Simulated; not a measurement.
# Ga2Se2 bilayer (AA') in a perpendicular field, part 2 of 3

Wanted: the out-of-plane response of the Ga2Se2 bilayer (AA'). A positive field points along +c.

Plane-wave DFT, PBE-D3(BJ), built-in PAW.

So far. Step 2 (Relaxation): The lattice constant a goes from 3.822 to 3.771 Å.

**3. Atoms held, field 0, start network**

A sawtooth potential applies the field, turning back in the middle of the vacuum. With the dipole correction the typed value is the field outside the slab. The induced dipole is small, so the SCF threshold is tight.

The cell differs from the one that the last finished run ended in (c 55.438 → 30.802 Å).

The input, input.yaml:

```yaml
crystal:
  lattice:
    - [3.7705183897, 0.0, 0.0]
    - [-1.8852591948, 3.2653647109, 0.0]
    - [0.0, 0.0, 30.8020374209]
  atoms:
    - { symbol: Se, position: [0.3333333333, 0.6666666667, 0.2921884639] }
    - { symbol: Ga, position: [0.0, 0.0, 0.3305301222] }
    - { symbol: Ga, position: [0.0, 0.0, 0.4099188797] }
    - { symbol: Se, position: [0.3333333333, 0.6666666667, 0.448185108] }
    - { symbol: Se, position: [0.0, 0.0, 0.551814892] }
    - { symbol: Ga, position: [0.3333333333, 0.6666666667, 0.5900811203] }
    - { symbol: Ga, position: [0.3333333333, 0.6666666667, 0.6694698778] }
    - { symbol: Se, position: [0.0, 0.0, 0.7078115361] }
kpoints:
  mp_grid: { grid: [12, 12, 1] }
  band_path:
    path: [[0, 0, 0], [0.5, 0, 0], [0.33333333, 0.33333333, 0], [0, 0, 0]]
    npoints: 16
hamiltonian:
  xc: pbe
  dispersion: d3bj
scf:
  occupations: { method: fermi_dirac, width: 0.02585 }
  convergence: { dr2_threshold: 1.0e-10 }
efield:
  axis: 3
  dipole_correction: true
  ramp_position: 0.97
  ramp_width: 0.06
  amplitude: 0
output:
  dos: { projected: true, e_range: [-6, 5] }
  write_potential: true
  write_density: true
  volumetric_format: npy
  elf: true
```

Launch:

```bash
dft run input.yaml --threads 4 --pin off --max-ram 8192MiB --backend cpu --events-out ev --progress --plain --runs-dir out
```

Numbers of over 12 decimals in the logs are rounded to 6 here.

What it wrote:

```text
[...]
Crystal: 8 atoms, lattice volume = 379.238 Å³
Basis set: ecut = 420 eV, 7411 PW (Γ)
Bands: 70, of which v1, the nominal top of the filled ones, is band 58 counted from 1 (57 counted from 0)
Symmetry: 6 space group operations
k-points: 19 of 144 (time reversal used)
[...]
SCF iter   1: F=—  HF=-37015.118518 eV  |F-HF|=—  |Δ(HF+E_count)|=         —  Δρ=1.35e-3  dr2=1.91e-2  ethr=1.77e-3  p=0.000 e·Å  D=1.81e-13 V/Å  ΔV_dip=-0.00 eV  dr2_dipole=2.22e-8  V_vac-E_F(+/−)=4.82/4.82 eV  ⟨swp⟩=7.3  Hψ=5239  notcnv=0  defer=3
efield: sawtooth ramp at fractional position 0.9700 (set: `efield.ramp_position`, or a place that a band, a saddle search or an elastic batch's reference lends), width 0.0600; the density the first Hamiltonian is built on has a dipole p = 0.000 e·Å; the dipole correction subtracts the counter field D = 1.81e-13 V/Å, which shifts the + side's vacuum level by -0.00 eV against the − side's; the planar-averaged density in the ramp window peaks in size at 1.2e-5 e/Å³
[...]
SCF iter   2: F=—  HF=-37015.114622 eV  |F-HF|=—  |Δ(HF+E_count)|=   3.90e-3  Δρ=9.52e-4  dr2=1.72e-2  ethr=1.64e-5  p=0.000 e·Å  D=3.37e-5 V/Å  ΔV_dip=-0.00 eV  dr2_dipole=7.96e-8  V_vac-E_F(+/−)=4.65/4.66 eV  ⟨swp⟩=2.1  Hψ=2347  notcnv=0  defer=144
[...]
SCF iter  12: F=-37015.112881 eV  HF=-37015.112881 eV  |F-HF|=1.24e-10  |Δ(HF+E_count)|=  7.28e-10  Δρ=8.20e-8  dr2=4.22e-11  ethr=1.00e-12  p=-0.000 e·Å  D=-4.27e-7 V/Å  ΔV_dip=0.00 eV  dr2_dipole=1.45e-11  V_vac-E_F(+/−)=4.68/4.68 eV  ⟨swp⟩=9.3  Hψ=5402  notcnv=0
SCF 1 converged in 12 iterations: F = -37015.112881 eV  dr2 = 4.22e-11
[...]
NSCF: frozen V_eff on 49 k-points
efield: sawtooth ramp at fractional position 0.9700 (kept from the solve that this one continues, or follows in the run), width 0.0600; the density the first Hamiltonian is built on has a dipole p = -0.000 e·Å; the dipole correction subtracts the counter field D = -4.27e-7 V/Å, which shifts the + side's vacuum level by +0.00 eV against the − side's; the planar-averaged density in the ramp window peaks in size at 1.1e-5 e/Å³
WARN: The output density's exchange-correlation potential varies sharply where the density is thin. Do not read a vacuum level from v_tot or v_xc, or from such a field of the output density. On a cell that repeats whose density bears no net charge and no dipole along the vacuum's axis use v_es (v_loc + v_h of the components); under efield.dipole_correction with no amplitude use v_es + v_field, which holds any externa [...]
SCF converged after 12 iterations
Free energy (F): -37015.112881 eV
[...]
Internal energy: -37015.112881 eV  (E = F + TS)
E sigma→0 (E₀):  -37015.112881 eV
Fermi energy:    1.719299 eV
Dipole field:    D = 0.000003 V/Å  (p = 0.000007 e·Å, saw-weighted, corrected)
Work function:   Φ+ = 4.6792 eV   Φ− = 4.6793 eV
Levels:          The Fermi level and band energies are counted from a zero that moves with the ramp; work functions are not
[...]
--- Band table (eV; the first three rows and the last of 19) ---
  k-point 0: bands = [... 54 lower, 0.1329, 0.1814, 0.1814, 0.8804, 2.4560, 2.9992, 3.5562, 3.6155, ... 8 higher]
  k-point 1: bands = [... 54 lower, 0.0253, 0.0812, 0.3235, 0.9301, 2.9719, 3.3702, 3.9861, 4.0526, ... 8 higher]
  k-point 2: bands = [... 54 lower, -0.2416, -0.1723, 0.3822, 0.8424, 3.6108, 3.7527, 3.8967, 4.0836, ... 8 higher]
  k-point 18: bands = [... 54 lower, -1.0594, -1.0594, -0.7219, -0.7219, 2.9860, 3.2961, 3.9185, 3.9185, ... 8 higher]
```

The job ended after 44 s (4 threads of Arm Neoverse V1, shared host; peak memory 1.4 GiB).

Numbers from this step:

* gap on the k-mesh: 1.526 eV
* dipole along the normal: 6.89e-6 e·Å
* gap along the path: 1.526 eV
* smallest direct gap along the path: 1.576 eV
* ionisation energy, upper face: 5.469 eV
* electron affinity, upper face: 3.943 eV
* gap, the smaller of path and mesh: 1.526 eV

Running mean over a fixed 2.7 Å (it still follows the layers) of the planar mean; the ramp of the sawtooth is left out. Electron's electrostatic potential energy less the Fermi level against z:

z (Å), electron's electrostatic potential energy less the Fermi level (eV) and a bar from the least value:
```
        4       4.68 ##############################
        5       4.68 ##############################
        6       4.64 ##############################
        7       3.87 ###########################
        8       0.81 #################
        9      -3.05 ####
       10      -3.81 #
       11      -2.26 ######
       12      -2.50 ######
       13      -4.12 
       14      -2.48 ######
       15       0.69 ################
       16       0.32 ###############
       17      -3.11 ###
       18      -3.83 #
       19      -2.26 ######
       20      -2.49 ######
       21      -4.09 
       22      -2.39 ######
       23       1.54 ###################
       24       4.22 ############################
       25       4.66 ##############################
       26       4.68 ##############################
       27       4.68 ##############################
```

The density of states has structure finer than the step of the table below, so its rows give means over 0.2 eV, whole bins alone (the curve runs from -6 to 2.71 eV). Peaks (eV: height): -4.43: 12.0, -3.41: 9.67, -2.75: 11.2, -2.64: 21.7, -2.42: 12.9, -2.33: 9.41, 2.05: 10.1.

The density of states by energy, zero at the Fermi level of the run, which the smearing sets inside the gap; means over each step:

```csv
energy (eV),density of states (states/eV a cell)
-5.8,1.10
-5.6,0.989
-5.4,0.913
-5.2,0.908
-5.0,1.23
-4.8,2.71
-4.6,3.24
-4.4,7.02
-4.2,6.05
-4.0,3.04
-3.8,3.36
-3.6,5.26
-3.4,7.97
-3.2,6.21
-3.0,7.40
-2.8,9.82
-2.6,10.2
-2.4,7.56
-2.2,6.09
-2.0,4.58
-1.8,3.73
-1.6,2.60
-1.4,3.91
-1.2,0.764
-1.0,0.892
-0.8,1.09
-0.6,0
-0.4,0
-0.2,0
0.0,0
0.2,0
0.4,0
0.6,0
0.8,0.0235
1.0,0.564
1.2,1.96
1.4,3.89
1.6,6.49
1.8,7.47
2.0,8.13
2.2,7.11
2.4,3.71
2.6,0.742
```

Projected DOS per atom over height of the atomic layer and energy from the Fermi level. Layers: Se Ga Ga Se Se Ga Ga Se from below.

Values in states/eV, 22 rows by 8 columns, each cell a mean:
```
0.16 0.30 0.29 0.17 0.17 0.29 0.30 0.16
0.69 1.01 1.04 0.70 0.70 1.04 1.01 0.69
0.72 1.02 0.96 0.69 0.69 0.96 1.02 0.72
0.31 0.44 0.48 0.31 0.31 0.48 0.44 0.31
0.04 0.05 0.08 0.05 0.05 0.08 0.05 0.04
0.00 0.00 0.00 0.00 0.00 0.00 0.00 0.00
0.00 0.00 0.00 0.00 0.00 0.00 0.00 0.00
0.00 0.00 0.00 0.00 0.00 0.00 0.00 0.00
0.06 0.02 0.02 0.06 0.06 0.02 0.02 0.06
0.14 0.06 0.07 0.18 0.18 0.07 0.06 0.14
0.53 0.21 0.23 0.50 0.50 0.23 0.21 0.53
0.72 0.27 0.26 0.66 0.66 0.26 0.27 0.72
1.09 0.48 0.48 1.02 1.02 0.48 0.48 1.09
1.78 0.45 0.54 1.90 1.90 0.54 0.45 1.78
1.54 0.42 0.39 1.32 1.32 0.39 0.42 1.54
1.37 0.50 0.38 1.14 1.14 0.38 0.50 1.37
0.56 0.26 0.27 0.64 0.64 0.27 0.26 0.56
0.85 0.52 0.53 0.88 0.88 0.53 0.52 0.85
0.53 0.35 0.42 0.78 0.78 0.42 0.35 0.53
0.20 0.13 0.12 0.23 0.23 0.12 0.13 0.20
0.14 0.09 0.09 0.14 0.14 0.09 0.09 0.14
0.16 0.12 0.11 0.16 0.16 0.11 0.12 0.16
```
Columns: height of the atomic layer (Å) from 9 to 21.8 (not evenly spaced); rows upwards: energy from the Fermi level (eV) from -5.96 to 2.68.

Electronic bands along the path, in eV, zero at the Fermi level of the run, which the smearing sets inside the gap:

```csv
point,band 55,band 56,band 57,band 58,band 59,band 60,band 61,band 62
Γ,-1.59,-1.54,-1.54,-0.84,0.74,1.28,1.84,1.90
halfway,-2.28,-2.20,-1.40,-1.19,1.55,1.78,1.94,1.99
M,-2.74,-2.72,-2.58,-2.31,0.90,1.08,1.32,1.38
halfway,-2.78,-2.70,-2.46,-2.32,1.64,1.71,1.75,2.05
K,-2.78,-2.78,-2.44,-2.44,1.27,1.58,2.20,2.20
halfway,-2.80,-2.80,-1.41,-1.32,2.23,2.31,2.45,2.50
Γ,-1.59,-1.54,-1.54,-0.84,0.74,1.28,1.84,1.90
```

Electrostatic potential energy in the ca plane at fractional y = 0.667, with atoms of Se and Ga within 0.2 Å of it. With pseudopotentials it is smooth inside the atoms' cores, unlike the true potential.

Values in eV, 6 rows by 16 columns, each cell a mean:
```
  6   6   6   6   6   6   6   3  -1   1   1  -1   3   5   4  -2
  6   6   6   6   6   6   5   2  -1   2   2  -1   2   5   5   0
  6   6   6   6   6   6   2 -12  -2   4   4  -3 -11   2   5   2
  6   6   6   6   6   6  -5  -9  -8   5   5  -9  -9  -4   5  -1
  6   6   6   6   6   6  -4 -12  -7   5   5  -8 -13  -3   5   0
  6   6   6   6   6   6   4  -6   0   3   3  -1  -6   4   5   2
```
Columns run along c (16.0 Å, from fractional 0.05 to 0.57 of the cell; values clipped at the 3rd and 97th percentile), rows up along a (3.8 Å). Atoms in or near the plane, at fractional coordinates: Se at (0.29, 0.33), Se at (0.45, 0.33).

Valence density in the ca plane at fractional y = 0.667, with atoms of Se and Ga within 0.2 Å of it. It is the smooth field of the valence electrons, not physical close to the nuclei.

Ten steps, logarithmic in the rise over the least value, from '0' (0 e/Å³) to '9' (29 e/Å³), each cell a mean:
```
00000000000000000000001110000011100000000111
00000000000000000000001110000011000000000111
00000000000000000000011110000011110000000111
00000000000000000001121100000001121100000011
00000000000000000013442100000011244310000001
00000000000000000126874210000012488521000001
00000000000000000137995210000012599631000001
00000000000000000125773210000012477521000001
00000000000000000012332100000011233210000001
00000000000000000001111100000011111100000011
```
Columns run along c (16.0 Å, from fractional 0.05 to 0.57 of the cell), rows up along a (3.8 Å). Atoms in or near the plane, at fractional coordinates: Se at (0.29, 0.33), Se at (0.45, 0.33).

ELF in the ca plane at fractional y = 0.667, with atoms of Se and Ga within 0.2 Å of it. It is the smooth field of the valence electrons, not physical close to the nuclei.

Ten even steps from '0' (0.00) to '9' (0.88), each cell a mean:
```
00000000000000000112333223454322333210036777
00000000000000000000122223454322221000047777
00000000000000000123444323444323444320026777
00000000000000024677887532222246788763003566
00000000000001257999888742101257888997101233
00000000000001368998457752000267745899300022
00000000000001479997227752000267623799400012
00000000000001368998568752000267856898300122
00000000000000247899888742101257888986101244
00000000000000013567777532222235777752013566
```
Columns run along c (16.0 Å, from fractional 0.05 to 0.57 of the cell), rows up along a (3.8 Å). Atoms in or near the plane, at fractional coordinates: Se at (0.29, 0.33), Se at (0.45, 0.33).

The gap is 1.53 eV, with the valence edge 5.47 eV and the conduction edge 3.94 eV under the upper vacuum level.

**4. Single point, field 0.05 V/Å**

input.yaml: that of step 3 with these lines changed.

```diff
@@ -30,5 +30,4 @@
   ramp_width: 0.06
-  amplitude: 0
+  amplitude: 0.05
 output:
-  dos: { projected: true, e_range: [-6, 5] }
   write_potential: true
@@ -36,2 +35 @@
   volumetric_format: npy
-  elf: true
```

What it wrote:

```text
[...]
Crystal: 8 atoms, lattice volume = 379.238 Å³
Basis set: ecut = 420 eV, 7411 PW (Γ)
Bands: 70, of which v1, the nominal top of the filled ones, is band 58 counted from 1 (57 counted from 0)
Symmetry: 6 space group operations
k-points: 19 of 144 (time reversal used)
[...]
k-point 0: bands = [... 54 lower, 0.1246, 0.1959, 0.1959, 0.8813, 2.4543, 3.0005, 3.5443, 3.6274, ... 8 higher]
  k-point 1: bands = [... 54 lower, 0.0178, 0.0942, 0.3223, 0.9313, 2.9694, 3.3723, 3.9747, 4.0639, ... 8 higher]
  k-point 2: bands = [... 54 lower, -0.2484, -0.1614, 0.3804, 0.8441, 3.6049, 3.7560, 3.8946, 4.0878, ... 8 higher]
  k-point 18: bands = [... 54 lower, -1.0618, -1.0611, -0.7265, -0.7125, 2.9830, 3.2988, 3.8896, 3.9470, ... 8 higher]
[key lines of the parts left out:]
SCF converged after 16 iterations
Free energy (F): -37015.114036 eV
Fermi energy:    1.719108 eV
Dipole field:    D = 0.022054 V/Å  (p = 0.046222 e·Å, saw-weighted, corrected)
```

It took 46 s on 4 threads; peak memory 1.2 GiB.

The dipole is 0.0462 e·Å, and the gap 1.523 eV.

**5. Single point, field -0.05 V/Å**

input.yaml: that of step 4 with these lines changed.

```diff
@@ -30,3 +30,3 @@
   ramp_width: 0.06
-  amplitude: 0.05
+  amplitude: -0.05
 output:
```

What it wrote:

```text
[...]
Crystal: 8 atoms, lattice volume = 379.238 Å³
Basis set: ecut = 420 eV, 7411 PW (Γ)
Bands: 70, of which v1, the nominal top of the filled ones, is band 58 counted from 1 (57 counted from 0)
Symmetry: 6 space group operations
k-points: 19 of 144 (time reversal used)
[...]
k-point 0: bands = [... 54 lower, 0.1246, 0.1959, 0.1959, 0.8813, 2.4543, 3.0005, 3.5443, 3.6274, ... 8 higher]
  k-point 1: bands = [... 54 lower, 0.0178, 0.0942, 0.3223, 0.9313, 2.9694, 3.3723, 3.9747, 4.0639, ... 8 higher]
  k-point 2: bands = [... 54 lower, -0.2484, -0.1614, 0.3804, 0.8441, 3.6049, 3.7560, 3.8946, 4.0878, ... 8 higher]
  k-point 18: bands = [... 54 lower, -1.0618, -1.0611, -0.7265, -0.7125, 2.9830, 3.2988, 3.8896, 3.9470, ... 8 higher]
[key lines of the parts left out:]
SCF converged after 16 iterations
Free energy (F): -37015.114036 eV
Fermi energy:    1.719108 eV
Dipole field:    D = -0.022054 V/Å  (p = -0.046222 e·Å, saw-weighted, corrected)
```

Wall time 46 s (4 threads); peak memory 1.2 GiB.

The dipole is -0.0462 e·Å, and the gap 1.523 eV.

**6. Single point, field 0.1 V/Å**

input.yaml: that of step 5 with these lines changed.

```diff
@@ -28,5 +28,5 @@
   dipole_correction: true
-  ramp_position: 0.97
-  ramp_width: 0.06
-  amplitude: -0.05
+  ramp_position: 0.9643
+  ramp_width: 0.0714
+  amplitude: 0.1
 output:
```

What it wrote:

```text
[...]
Crystal: 8 atoms, lattice volume = 379.238 Å³
Basis set: ecut = 420 eV, 7411 PW (Γ)
Bands: 70, of which v1, the nominal top of the filled ones, is band 58 counted from 1 (57 counted from 0)
Symmetry: 6 space group operations
k-points: 19 of 144 (time reversal used)
[...]
k-point 0: bands = [... 54 lower, 0.1192, 0.2241, 0.2241, 0.8841, 2.4494, 3.0043, 3.5208, 3.6512, ... 8 higher]
  k-point 1: bands = [... 54 lower, 0.0110, 0.1208, 0.3188, 0.9349, 2.9620, 3.3784, 3.9513, 4.0873, ... 8 higher]
  k-point 2: bands = [... 54 lower, -0.2581, -0.1373, 0.3749, 0.8493, 3.5891, 3.7632, 3.8898, 4.0994, ... 8 higher]
  k-point 18: bands = [... 54 lower, -1.0685, -1.0663, -0.7259, -0.6986, 2.9743, 3.3067, 3.8603, 3.9750, ... 8 higher]
[key lines of the parts left out:]
SCF converged after 15 iterations
Free energy (F): -37015.117504 eV
Fermi energy:    1.718540 eV
Dipole field:    D = 0.044115 V/Å  (p = 0.092456 e·Å, saw-weighted, corrected)
```

Run time: 45 s. Hardware: 4 threads; peak memory 1.2 GiB; 2.9 min of CPU time.

The dipole is 0.0925 e·Å, and the gap 1.514 eV.

**7. Single point, field -0.1 V/Å**

input.yaml: that of step 6 with these lines changed.

```diff
@@ -30,3 +30,3 @@
   ramp_width: 0.0714
-  amplitude: 0.1
+  amplitude: -0.1
 output:
```

What it wrote:

```text
[...]
Crystal: 8 atoms, lattice volume = 379.238 Å³
Basis set: ecut = 420 eV, 7411 PW (Γ)
Bands: 70, of which v1, the nominal top of the filled ones, is band 58 counted from 1 (57 counted from 0)
Symmetry: 6 space group operations
k-points: 19 of 144 (time reversal used)
[...]
k-point 0: bands = [... 54 lower, 0.1192, 0.2241, 0.2241, 0.8841, 2.4494, 3.0043, 3.5208, 3.6512, ... 8 higher]
  k-point 1: bands = [... 54 lower, 0.0110, 0.1208, 0.3188, 0.9349, 2.9620, 3.3784, 3.9513, 4.0873, ... 8 higher]
  k-point 2: bands = [... 54 lower, -0.2581, -0.1373, 0.3749, 0.8493, 3.5891, 3.7632, 3.8898, 4.0994, ... 8 higher]
  k-point 18: bands = [... 54 lower, -1.0685, -1.0663, -0.7259, -0.6986, 2.9743, 3.3067, 3.8603, 3.9750, ... 8 higher]
[key lines of the parts left out:]
SCF converged after 15 iterations
Free energy (F): -37015.117504 eV
Fermi energy:    1.718540 eV
Dipole field:    D = -0.044115 V/Å  (p = -0.092456 e·Å, saw-weighted, corrected)
```

The job ended after 45 s (4 threads; peak memory 1.2 GiB; 2.9 min of CPU time).

The dipole is -0.0925 e·Å, and the gap 1.514 eV.

**8. Atoms held, field 0.2 V/Å**

input.yaml: that of step 7 with these lines changed.

```diff
@@ -30,3 +30,3 @@
   ramp_width: 0.0714
-  amplitude: -0.1
+  amplitude: 0.2
 output:
```

What it wrote:

```text
[...]
Crystal: 8 atoms, lattice volume = 379.238 Å³
Basis set: ecut = 420 eV, 7411 PW (Γ)
Bands: 70, of which v1, the nominal top of the filled ones, is band 58 counted from 1 (57 counted from 0)
Symmetry: 6 space group operations
k-points: 19 of 144 (time reversal used)
[...]
k-point 0: bands = [... 54 lower, 0.1437, 0.2895, 0.2895, 0.8946, 2.4303, 3.0187, 3.4670, 3.7060, ... 8 higher]
  k-point 1: bands = [... 54 lower, 0.0312, 0.1844, 0.3054, 0.9488, 2.9346, 3.4007, 3.8963, 4.1423, ... 8 higher]
  k-point 2: bands = [... 54 lower, -0.2481, -0.0770, 0.3542, 0.8689, 3.5404, 3.7664, 3.8901, 4.1374, ... 8 higher]
  k-point 18: bands = [... 54 lower, -1.0944, -1.0826, -0.7111, -0.6605, 2.9431, 3.3347, 3.8008, 4.0295, ... 8 higher]
[key lines of the parts left out:]
SCF converged after 15 iterations
Free energy (F): -37015.131374 eV
Fermi energy:    1.716387 eV
Dipole field:    D = 0.088252 V/Å  (p = 0.184959 e·Å, saw-weighted, corrected)
```

Run time: 47 s. Hardware: 4 threads; peak memory 1.2 GiB.

The dipole is 0.185 e·Å, and the gap 1.481 eV.

**9. Atoms held, field -0.2 V/Å**

input.yaml: that of step 8 with these lines changed.

```diff
@@ -30,3 +30,3 @@
   ramp_width: 0.0714
-  amplitude: 0.2
+  amplitude: -0.2
 output:
```

What it wrote:

```text
[...]
Crystal: 8 atoms, lattice volume = 379.238 Å³
Basis set: ecut = 420 eV, 7411 PW (Γ)
Bands: 70, of which v1, the nominal top of the filled ones, is band 58 counted from 1 (57 counted from 0)
Symmetry: 6 space group operations
k-points: 19 of 144 (time reversal used)
[...]
k-point 0: bands = [... 54 lower, 0.1437, 0.2895, 0.2895, 0.8946, 2.4303, 3.0187, 3.4670, 3.7060, ... 8 higher]
  k-point 1: bands = [... 54 lower, 0.0312, 0.1844, 0.3054, 0.9488, 2.9346, 3.4007, 3.8963, 4.1422, ... 8 higher]
  k-point 2: bands = [... 54 lower, -0.2481, -0.0770, 0.3542, 0.8689, 3.5404, 3.7664, 3.8901, 4.1374, ... 8 higher]
  k-point 18: bands = [... 54 lower, -1.0944, -1.0826, -0.7111, -0.6605, 2.9431, 3.3347, 3.8008, 4.0295, ... 8 higher]
[key lines of the parts left out:]
SCF converged after 15 iterations
Free energy (F): -37015.131374 eV
Fermi energy:    1.716387 eV
Dipole field:    D = -0.088251 V/Å  (p = -0.184956 e·Å, saw-weighted, corrected)
```

It took 46 s on 4 threads; peak memory 1.2 GiB; 3 min of CPU time.

The dipole is -0.185 e·Å, and the gap 1.481 eV.

[end of part 2 of 3]

[Logs are printed without paths, hosts, clocks, repeated set-up lines and the standing remarks that a program may print on its own settings, such as how far it seeks lower states.]

[Hosts, paths, dates, database ids (printed as entryN), source tags and the programs' standing remarks are cut or masked in the printed files.]

[Maps of the electrostatic potential energy from the program leave out the sawtooth potential of an applied field or a dipole correction, so their vacuum need not be flat; planar profiles and work functions include it.]
